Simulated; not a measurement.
# Thickness series of a NbN/SiC/Mo junction, part 6 of 7

Aim: the conductance of NbN/SiC/Mo junctions as the barrier thickens. The lower electrode is NbN rock salt(001), the upper one Mo bcc(001); the barrier is SiC zinc blende(001) (Si and Si faces). In the first transport cell, after relaxation, the nearest pair of electrode and barrier is Nb–Si at 2.75 Å, at a slant, at the lower face and Mo–Si at 2.65 Å, at a slant, at the upper one. All share a net of side 3.111 Å, which strains the lower electrode by -0.5 %, the upper one by -1.2 % and the barrier by +0.4 %, against typed lattice constants near PBE's. The first steps treat the bulk electrodes alone.

PBE DFT, plane waves, PAW files (the session's first sound run).

So far, transmission at the Fermi level (a spin, zone mean): step 5 (transmission over a wide range of energy) 0.00249; step 6 (40 atoms, atomic planes in the barrier 5, gap between the …) 0.0501; step 7 (42 atoms, atomic planes in the barrier 7, gap between the …) 0.0104.

## (10) Conductance, 48 atoms

Level of this step: PBE DFT, plane waves, PAW files; ballistic transmission by layer matching between semi-infinite leads.

System of this step: NbN/SiC/Mo. The cell holds 48 atoms: 12 N, 12 Nb, 7 Si, 6 C and 11 Mo. Its edges and angles: a = 3.111 Å, b = 3.111 Å, c = 71.320 Å, α = 90.0°, β = 90.0°, γ = 90.0°. Regions: left electrode, 24 atoms (12 N and 12 Nb); barrier, 13 atoms (7 Si and 6 C); right electrode, 11 atoms (11 Mo). Vacuum lies along c.

Barrier layers are added or taken out in the middle, and the relaxed faces stay.

Input file input.yaml:

```yaml
crystal:
  lattice:
    - [3.111, 0.0, 0.0]
    - [0.0, 3.111, 0.0]
    - [0.0, 0.0, 71.3195238478]
  atoms:
    - { symbol: "N", position: [0.5, 0.5, 0.098149842] }
    - { symbol: Nb, position: [0.0, 0.0, 0.098149842] }
    - { symbol: "N", position: [0.0, 0.0, 0.1292298246] }
    - { symbol: Nb, position: [0.5, 0.5, 0.1292298246] }
    - { symbol: "N", position: [0.5, 0.5, 0.1603098071] }
    - { symbol: Nb, position: [0.0, 0.0, 0.1603098071] }
    - { symbol: "N", position: [0.0, 0.0, 0.1913897897] }
    - { symbol: Nb, position: [0.5, 0.5, 0.1913897897] }
    - { symbol: "N", position: [0.5, 0.5, 0.2224697722] }
    - { symbol: Nb, position: [0.0, 0.0, 0.2224697722] }
    - { symbol: "N", position: [0.0, 0.0, 0.2535497548] }
    - { symbol: Nb, position: [0.5, 0.5, 0.2535497548] }
    - { symbol: "N", position: [0.5, 0.5, 0.2846297373] }
    - { symbol: Nb, position: [0.0, 0.0, 0.2846297373] }
    - { symbol: "N", position: [0.0, 0.0, 0.3157097199] }
    - { symbol: Nb, position: [0.5, 0.5, 0.3157097199] }
    - { symbol: "N", position: [0.5, 0.5, 0.3467897025] }
    - { symbol: Nb, position: [0.0, 0.0, 0.3467897025] }
    - { symbol: "N", position: [0.0, 0.0, 0.377869685] }
    - { symbol: Nb, position: [0.5, 0.5, 0.377869685] }
    - { symbol: "N", position: [0.5, 0.5, 0.4089496676] }
    - { symbol: Nb, position: [0.0, 0.0, 0.4089496676] }
    - { symbol: "N", position: [0.0, 0.0, 0.4392139698] }
    - { symbol: Nb, position: [0.5, 0.5, 0.4417322862] }
    - { symbol: Si, position: [0.5, 0.0, 0.4734624148] }
    - { symbol: C, position: [0.0, 0.0, 0.4887954194] }
    - { symbol: Si, position: [0.0, 0.5, 0.5040121099] }
    - { symbol: C, position: [0.5, 0.5, 0.5193417134] }
    - { symbol: Si, position: [0.5, 0.0, 0.5346203439] }
    - { symbol: C, position: [0.0, 0.0, 0.5499467689] }
    - { symbol: Si, position: [0.0, 0.5, 0.5652253993] }
    - { symbol: C, position: [0.5, 0.5, 0.5805518243] }
    - { symbol: Si, position: [0.5, 0.0, 0.5958304547] }
    - { symbol: C, position: [0.0, 0.0, 0.6111568797] }
    - { symbol: Si, position: [0.0, 0.5, 0.6263731677] }
    - { symbol: C, position: [0.5, 0.5, 0.6417125933] }
    - { symbol: Si, position: [0.5, 0.0, 0.6582159399] }
    - { symbol: Mo, position: [0.0, 0.5, 0.6789952855] }
    - { symbol: Mo, position: [0.5, 0.0, 0.7002196777] }
    - { symbol: Mo, position: [0.0, 0.5, 0.7226230644] }
    - { symbol: Mo, position: [0.5, 0.0, 0.7450264511] }
    - { symbol: Mo, position: [0.0, 0.5, 0.7674298378] }
    - { symbol: Mo, position: [0.5, 0.0, 0.7898332245] }
    - { symbol: Mo, position: [0.0, 0.5, 0.8122366112] }
    - { symbol: Mo, position: [0.5, 0.0, 0.8346399979] }
    - { symbol: Mo, position: [0.0, 0.5, 0.8570433846] }
    - { symbol: Mo, position: [0.5, 0.0, 0.8794467713] }
    - { symbol: Mo, position: [0.0, 0.5, 0.901850158] }
kpoints:
  mp_grid: { grid: [10, 10, 1] }
scf:
  occupations: { method: fermi_dirac, width: 0.1 }
  max_iter: 150
hamiltonian:
  xc: pbe
output:
  transmission:
    kmesh: [26, 26]
    e_range: [-0.26, 0.27]
    de: 0.0375
    leads: [[10, 12], [42, 43]]
```

Launch:

```
$ dft run input.yaml --threads 4 --pin off --max-ram 12288MiB --backend cpu --events-out ev --progress --plain --runs-dir out
```

Numbers of over 12 decimals in the logs are rounded to 6 here.

The program printed:

```text
Engine: dft, aarch64-unknown-linux-gnu
Pseudopotentials: kind: paw
Pseudopotential: N, paw, valence charge 5, recommended cutoff 420 eV (normal), N.paw
Pseudopotential: Nb, paw, valence charge 13, recommended cutoff 420 eV (normal), Nb.paw
Pseudopotential: Si, paw, valence charge 4, recommended cutoff 420 eV (normal), Si.paw
Pseudopotential: C, paw, valence charge 4, recommended cutoff 420 eV (normal), C.paw
Pseudopotential: Mo, paw, valence charge 14, recommended cutoff 420 eV (normal), Mo.paw
Functional definition: PBE
  parameter kappa = 0.804
  parameter beta = 0.066725
  exchange = pbe_x(kappa = kappa, mu = beta*pi^2/3)
  correlation = pbe_c(beta = beta)
Crystal: 48 atoms, lattice volume = 690.253 Å³
Basis set: ecut = 420 eV, 13591 PW (Γ)
Bands: 259, of which v1, the nominal top of the filled ones, is band 211 counted from 1 (210 counted from 0)
Symmetry: 4 space group operations
Space group: Pmm2 (ITA 25), of the structure as read, at distance tolerance 8.8e-5 Å
k-points: 36 of 100
Non-local potential: N, projectors of the file, l = 0: 2, l = 1: 2, l = 2: 1
Non-local potential: Nb, projectors of the file, l = 0: 3, l = 1: 2, l = 2: 2, l = 3: 1
Non-local potential: Si, projectors of the file, l = 0: 2, l = 1: 2, l = 2: 2
Non-local potential: C, projectors of the file, l = 0: 2, l = 1: 2, l = 2: 1
Non-local potential: Mo, projectors of the file, l = 0: 3, l = 1: 2, l = 2: 2, l = 3: 1
PAW form: soft (Blöchl's): semilocal exchange-correlation on the pseudo side does not see the compensation charge
PAW one-centre angular grid: N, 110 points (default); XC on 64 Gauss nodes
PAW one-centre angular grid: Nb, 590 points (default); XC on 64 Gauss nodes
PAW one-centre angular grid: Si, 110 points (default); XC on 64 Gauss nodes
PAW one-centre angular grid: C, 110 points (default); XC on 64 Gauss nodes
PAW one-centre angular grid: Mo, 590 points (default); XC on 64 Gauss nodes
Initial density: superposition of atomic densities (neutral atoms: chi_scale 0, normalization atom), corrected by the library's trained network
Initial wavefunctions: pseudopotential atomic-orbital guess
Functional: x = pbe(κ = 0.804, μ = 0.219515), c = pbe(β = 0.066725)
SCF iter   1: F=—  HF=-119729.218585 eV  |F-HF|=—  |Δ(HF+E_count)|=         —  Δρ=9.75e-3  dr2=4.39e1  ethr=1.77e-3  ⟨swp⟩=8.5  Hψ=42251  notcnv=0
preconditioner: auto → LDOS  [metal: Δε(μ)=0.002 eV  Ē_g=7.487 eV  σ=0.100 eV  W_gap=0.00  n_scr=188 (ndim 8)  ℏωp=21.8 eV  f_vac=0.152  D(μ)=20.66/eV (n_scr^D=160)  β→1.0]
SCF iter   2: F=—  HF=-119728.949385 eV  |F-HF|=—  |Δ(HF+E_count)|=   2.69e-1  Δρ=3.08e-3  dr2=9.15e-1  ethr=1.77e-3  ⟨swp⟩=2.1  Hψ=11219  notcnv=0
SCF iter   3: F=—  HF=-119728.948052 eV  |F-HF|=—  |Δ(HF+E_count)|=   1.33e-3  Δρ=1.35e-3  dr2=6.02e-2  ethr=2.17e-4  ⟨swp⟩=2.0  Hψ=12927  notcnv=0
SCF iter   4: F=—  HF=-119728.945246 eV  |F-HF|=—  |Δ(HF+E_count)|=   2.81e-3  Δρ=7.23e-4  dr2=2.01e-2  ethr=1.43e-5  ⟨swp⟩=2.9  Hψ=14594  notcnv=0
SCF iter   5: F=—  HF=-119728.941867 eV  |F-HF|=—  |Δ(HF+E_count)|=   3.38e-3  Δρ=1.73e-4  dr2=9.17e-4  ethr=4.77e-6  ⟨swp⟩=2.6  Hψ=14548  notcnv=0
SCF iter   6: F=—  HF=-119728.941862 eV  |F-HF|=—  |Δ(HF+E_count)|=   4.82e-6  Δρ=7.80e-5  dr2=3.56e-4  ethr=2.17e-7  ⟨swp⟩=2.8  Hψ=14318  notcnv=0
SCF iter   7: F=—  HF=-119728.941870 eV  |F-HF|=—  |Δ(HF+E_count)|=   7.88e-6  Δρ=4.84e-5  dr2=1.44e-4  ethr=8.43e-8  ⟨swp⟩=2.1  Hψ=12643  notcnv=0
SCF iter   8: F=—  HF=-119728.941863 eV  |F-HF|=—  |Δ(HF+E_count)|=   6.54e-6  Δρ=1.67e-5  dr2=2.43e-5  ethr=3.41e-8  ⟨swp⟩=2.1  Hψ=12596  notcnv=0
SCF iter   9: F=—  HF=-119728.942424 eV  |F-HF|=—  |Δ(HF+E_count)|=   5.61e-4  Δρ=7.04e-6  dr2=1.87e-6  ethr=5.75e-9  ⟨swp⟩=2.0  Hψ=11625  notcnv=0
SCF iter  10: F=—  HF=-119728.942425 eV  |F-HF|=—  |Δ(HF+E_count)|=   2.38e-7  Δρ=2.82e-6  dr2=3.09e-7  ethr=4.43e-10  ⟨swp⟩=2.3  Hψ=13886  notcnv=0
SCF iter  11: F=-119728.942425 eV  HF=-119728.942425 eV  |F-HF|=2.49e-8  |Δ(HF+E_count)|=   5.28e-8  Δρ=1.24e-6  dr2=4.87e-8  ethr=2.37e-11  ⟨swp⟩=7.2  Hψ=24597  notcnv=0
SCF 1 converged in 11 iterations: F = -119728.942425 eV  dr2 = 4.87e-8
[...]
transmission: 1294 of 12936 steps passed
transmission: 2588 of 12936 steps passed
WARN: the run was ended behind the SCF: a stop after 3720 completed steps of the transmission. The result of record stands; what else was asked for is given out only as far as it was finished by then, or is formed of that. The run will not end as completed
SCF converged after 11 iterations
Free energy (F): -119728.942425 eV
Harris-Foulkes:  -119728.942425 eV  (|F-HF|=2.49e-8)
Internal energy: -119728.235423 eV  (E = F + TS)
E sigma→0 (E₀):  -119728.588924 eV
Entropy (-TS):   -0.707001 eV (-14.729 meV/atom)
Fermi energy:    14.325000 eV
--- Per-component energies (eV) ---
  E_band       = -2693.937281
  E_kinetic    = 12025.016042
  E_local      = -416600.749266  (includes V_loc(G=0)·N_el)
  E_nonlocal   = 3872.963785
  E_hartree    = 203933.664371
  E_xc         = -5544.914814
  E_vxc        = -6710.077012  (∫ρ·V_xc dr)
  E_paw        = -77798.645443  (= ΣΔE_a)
  E_vpaw       = -3148.420990  (= ΣTr[D̂ρ^β])
  E_aug_tail   = 0.001644  (compensation charges beyond the density's cutoff)
  E_ewald      = 160384.428256
  E_smearing   = -0.707001  (= −TS)
  E_closure    = -0.000000  (closes the sum)
  Σ components = -119728.942425   (vs F -119728.942425, Δ=0.00e0)
--- Band table (eV; the first three rows and the last of 36) ---
  k-point 0: bands = [... 207 lower, 13.2466, 13.3993, 13.4244, 13.5588, 13.5809, 13.6528, 13.6576, 13.7350, ... 44 higher]
  k-point 1: bands = [... 207 lower, 13.1838, 13.2518, 13.5341, 13.5533, 13.5928, 13.6228, 13.6527, 13.9714, ... 44 higher]
  k-point 2: bands = [... 207 lower, 13.3635, 13.4498, 13.5104, 13.5466, 13.6220, 13.6569, 13.7463, 13.9502, ... 44 higher]
  k-point 35: bands = [... 207 lower, 14.2510, 14.5042, 14.8521, 14.8571, 14.9734, 15.1667, 15.2153, 15.3678, ... 44 higher]
Error: SIGTERM received: cancelled by the caller after 3720 completed steps of the transmission, in an analysis behind the self-consistent cycle: that cycle's result was reported, and what else the deck asks for behind it is given out only as far as it was finished by then, or is formed of that: a resume of the run directory makes the rest
```

Run time: 13 min. Hardware: 4 threads of Arm Neoverse V1, shared host; peak memory 6.5 GiB.

The run was cut off at the time limit after its SCF cycle had converged; no result of it is taken.

The program's message: “Error: SIGTERM received: cancelled by the caller after 3720 completed steps of the transmission, in an analysis behind the self-consistent cycle: that cycle's result was reported, and what else the de …”

## (11) Conductance, 50 atoms

System of this step: NbN/SiC/Mo. The cell holds 50 atoms: 12 N, 12 Nb, 8 Si, 7 C and 11 Mo. Cell: a = 3.111 Å, b = 3.111 Å, c = 73.502 Å, α = 90.0°, β = 90.0°, γ = 90.0°. Regions: left electrode, 24 atoms (12 N and 12 Nb); barrier, 15 atoms (8 Si and 7 C); right electrode, 11 atoms (11 Mo). Vacuum lies along c.

Barrier layers are added or taken out in the middle, and the relaxed faces stay.

Input file input.yaml:

```yaml
crystal:
  lattice:
    - [3.111, 0.0, 0.0]
    - [0.0, 3.111, 0.0]
    - [0.0, 0.0, 73.5022618276]
  atoms:
    - { symbol: "N", position: [0.5, 0.5, 0.0952351646] }
    - { symbol: Nb, position: [0.0, 0.0, 0.0952351646] }
    - { symbol: "N", position: [0.0, 0.0, 0.1253921897] }
    - { symbol: Nb, position: [0.5, 0.5, 0.1253921897] }
    - { symbol: "N", position: [0.5, 0.5, 0.1555492148] }
    - { symbol: Nb, position: [0.0, 0.0, 0.1555492148] }
    - { symbol: "N", position: [0.0, 0.0, 0.1857062399] }
    - { symbol: Nb, position: [0.5, 0.5, 0.1857062399] }
    - { symbol: "N", position: [0.5, 0.5, 0.2158632651] }
    - { symbol: Nb, position: [0.0, 0.0, 0.2158632651] }
    - { symbol: "N", position: [0.0, 0.0, 0.2460202902] }
    - { symbol: Nb, position: [0.5, 0.5, 0.2460202902] }
    - { symbol: "N", position: [0.5, 0.5, 0.2761773153] }
    - { symbol: Nb, position: [0.0, 0.0, 0.2761773153] }
    - { symbol: "N", position: [0.0, 0.0, 0.3063343404] }
    - { symbol: Nb, position: [0.5, 0.5, 0.3063343404] }
    - { symbol: "N", position: [0.5, 0.5, 0.3364913656] }
    - { symbol: Nb, position: [0.0, 0.0, 0.3364913656] }
    - { symbol: "N", position: [0.0, 0.0, 0.3666483907] }
    - { symbol: Nb, position: [0.5, 0.5, 0.3666483907] }
    - { symbol: "N", position: [0.5, 0.5, 0.3968054158] }
    - { symbol: Nb, position: [0.0, 0.0, 0.3968054158] }
    - { symbol: "N", position: [0.0, 0.0, 0.4261709833] }
    - { symbol: Nb, position: [0.5, 0.5, 0.4286145152] }
    - { symbol: Si, position: [0.5, 0.0, 0.4594023795] }
    - { symbol: C, position: [0.0, 0.0, 0.4742800521] }
    - { symbol: Si, position: [0.0, 0.5, 0.4890448647] }
    - { symbol: C, position: [0.5, 0.5, 0.5039192373] }
    - { symbol: Si, position: [0.5, 0.0, 0.5187441504] }
    - { symbol: C, position: [0.0, 0.0, 0.5336154388] }
    - { symbol: Si, position: [0.0, 0.5, 0.5484403519] }
    - { symbol: C, position: [0.5, 0.5, 0.5633116403] }
    - { symbol: Si, position: [0.5, 0.0, 0.5781365535] }
    - { symbol: C, position: [0.0, 0.0, 0.5930078418] }
    - { symbol: Si, position: [0.0, 0.5, 0.607832755] }
    - { symbol: C, position: [0.5, 0.5, 0.6227040434] }
    - { symbol: Si, position: [0.5, 0.0, 0.6374684654] }
    - { symbol: C, position: [0.0, 0.0, 0.6523523683] }
    - { symbol: Si, position: [0.0, 0.5, 0.6683656282] }
    - { symbol: Mo, position: [0.5, 0.0, 0.6885279062] }
    - { symbol: Mo, position: [0.0, 0.5, 0.7091220146] }
    - { symbol: Mo, position: [0.5, 0.0, 0.7308601058] }
    - { symbol: Mo, position: [0.0, 0.5, 0.752598197] }
    - { symbol: Mo, position: [0.5, 0.0, 0.7743362882] }
    - { symbol: Mo, position: [0.0, 0.5, 0.7960743794] }
    - { symbol: Mo, position: [0.5, 0.0, 0.8178124706] }
    - { symbol: Mo, position: [0.0, 0.5, 0.8395505618] }
    - { symbol: Mo, position: [0.5, 0.0, 0.861288653] }
    - { symbol: Mo, position: [0.0, 0.5, 0.8830267442] }
    - { symbol: Mo, position: [0.5, 0.0, 0.9047648354] }
kpoints:
  mp_grid: { grid: [10, 10, 1] }
scf:
  occupations: { method: fermi_dirac, width: 0.1 }
  max_iter: 150
hamiltonian:
  xc: pbe
output:
  transmission:
    kmesh: [26, 26]
    e_range: [-0.26, 0.27]
    de: 0.0375
    leads: [[10, 12], [44, 45]]
```

The program printed:

```text
Engine: dft, aarch64-unknown-linux-gnu
Pseudopotentials: kind: paw
Pseudopotential: N, paw, valence charge 5, recommended cutoff 420 eV (normal), N.paw
Pseudopotential: Nb, paw, valence charge 13, recommended cutoff 420 eV (normal), Nb.paw
Pseudopotential: Si, paw, valence charge 4, recommended cutoff 420 eV (normal), Si.paw
Pseudopotential: C, paw, valence charge 4, recommended cutoff 420 eV (normal), C.paw
Pseudopotential: Mo, paw, valence charge 14, recommended cutoff 420 eV (normal), Mo.paw
Functional definition: PBE
  parameter kappa = 0.804
  parameter beta = 0.066725
  exchange = pbe_x(kappa = kappa, mu = beta*pi^2/3)
  correlation = pbe_c(beta = beta)
Crystal: 50 atoms, lattice volume = 711.378 Å³
Basis set: ecut = 420 eV, 14005 PW (Γ)
Bands: 265, of which v1, the nominal top of the filled ones, is band 215 counted from 1 (214 counted from 0)
Symmetry: 4 space group operations
Space group: Pmm2 (ITA 25), of the structure as read, at distance tolerance 8.9e-5 Å
k-points: 36 of 100
Non-local potential: N, projectors of the file, l = 0: 2, l = 1: 2, l = 2: 1
Non-local potential: Nb, projectors of the file, l = 0: 3, l = 1: 2, l = 2: 2, l = 3: 1
Non-local potential: Si, projectors of the file, l = 0: 2, l = 1: 2, l = 2: 2
Non-local potential: C, projectors of the file, l = 0: 2, l = 1: 2, l = 2: 1
Non-local potential: Mo, projectors of the file, l = 0: 3, l = 1: 2, l = 2: 2, l = 3: 1
PAW form: soft (Blöchl's): semilocal exchange-correlation on the pseudo side does not see the compensation charge
PAW one-centre angular grid: N, 110 points (default); XC on 64 Gauss nodes
PAW one-centre angular grid: Nb, 590 points (default); XC on 64 Gauss nodes
PAW one-centre angular grid: Si, 110 points (default); XC on 64 Gauss nodes
PAW one-centre angular grid: C, 110 points (default); XC on 64 Gauss nodes
PAW one-centre angular grid: Mo, 590 points (default); XC on 64 Gauss nodes
Initial density: superposition of atomic densities (neutral atoms: chi_scale 0, normalization atom), corrected by the library's trained network
Initial wavefunctions: pseudopotential atomic-orbital guess
Functional: x = pbe(κ = 0.804, μ = 0.219515), c = pbe(β = 0.066725)
SCF iter   1: F=—  HF=-120616.380665 eV  |F-HF|=—  |Δ(HF+E_count)|=         —  Δρ=9.63e-3  dr2=4.62e1  ethr=1.77e-3  ⟨swp⟩=8.2  Hψ=43642  notcnv=0
preconditioner: auto → LDOS  [metal: Δε(μ)=0.006 eV  Ē_g=7.582 eV  σ=0.100 eV  W_gap=0.02  n_scr=198 (ndim 8)  ℏωp=21.8 eV  f_vac=0.147  D(μ)=20.72/eV (n_scr^D=152)  β→1.0]
SCF iter   2: F=—  HF=-120616.116080 eV  |F-HF|=—  |Δ(HF+E_count)|=   2.65e-1  Δρ=3.09e-3  dr2=1.08e0  ethr=1.77e-3  ⟨swp⟩=2.0  Hψ=11488  notcnv=0
SCF iter   3: F=—  HF=-120616.126058 eV  |F-HF|=—  |Δ(HF+E_count)|=   9.98e-3  Δρ=1.86e-3  dr2=1.59e-1  ethr=2.51e-4  ⟨swp⟩=2.8  Hψ=17241  notcnv=0  defer=1
SCF iter   4: F=—  HF=-120616.107799 eV  |F-HF|=—  |Δ(HF+E_count)|=   1.83e-2  Δρ=8.48e-4  dr2=3.89e-2  ethr=3.69e-5  ⟨swp⟩=3.1  Hψ=17073  notcnv=0
SCF iter   5: F=—  HF=-120616.101475 eV  |F-HF|=—  |Δ(HF+E_count)|=   6.32e-3  Δρ=2.15e-4  dr2=1.35e-3  ethr=9.04e-6  ⟨swp⟩=2.8  Hψ=13835  notcnv=0
SCF iter   6: F=—  HF=-120616.101388 eV  |F-HF|=—  |Δ(HF+E_count)|=   8.69e-5  Δρ=9.93e-5  dr2=4.50e-4  ethr=3.13e-7  ⟨swp⟩=3.0  Hψ=16184  notcnv=0
SCF iter   7: F=—  HF=-120616.101394 eV  |F-HF|=—  |Δ(HF+E_count)|=   6.70e-6  Δρ=5.55e-5  dr2=1.91e-4  ethr=1.05e-7  ⟨swp⟩=2.1  Hψ=13200  notcnv=0
SCF iter   8: F=—  HF=-120616.101388 eV  |F-HF|=—  |Δ(HF+E_count)|=   6.84e-6  Δρ=2.36e-5  dr2=4.52e-5  ethr=4.44e-8  ⟨swp⟩=2.1  Hψ=12854  notcnv=0
SCF iter   9: F=—  HF=-120616.101092 eV  |F-HF|=—  |Δ(HF+E_count)|=   2.95e-4  Δρ=1.08e-5  dr2=6.10e-6  ethr=1.05e-8  ⟨swp⟩=2.1  Hψ=13086  notcnv=0
SCF iter  10: F=—  HF=-120616.101092 eV  |F-HF|=—  |Δ(HF+E_count)|=   2.55e-7  Δρ=5.27e-6  dr2=8.60e-7  ethr=1.42e-9  ⟨swp⟩=2.2  Hψ=13009  notcnv=0
SCF iter  11: F=—  HF=-120616.101093 eV  |F-HF|=—  |Δ(HF+E_count)|=   1.08e-7  Δρ=2.37e-6  dr2=2.26e-7  ethr=2.00e-10  ⟨swp⟩=2.3  Hψ=14209  notcnv=0
```

The job ended after 8.8 min (4 threads; peak memory 6.7 GiB).

Residual by cycle:

cycle, log10 residual and a bar from the least value:
```
        1        1.7 ##############################
        2        0.0 ########################
        3       -0.8 #####################
        4       -1.4 ###################
        5       -2.9 ##############
        6       -3.3 ############
        7       -3.7 ###########
        8       -4.3 ########
        9       -5.2 #####
       10       -6.1 ##
       11       -6.6
```

The run was cut off at its time limit.

After 11 cycles the residual stands at 2.3e-7.

[end of part 6 of 7]

[Logs are printed without paths, hosts, clocks, repeated set-up lines and the standing remarks that a program may print on its own settings, such as how far it seeks lower states.]

[Hosts, paths, dates, database ids (printed as entryN), source tags and the programs' standing remarks are cut or masked in the printed files.]
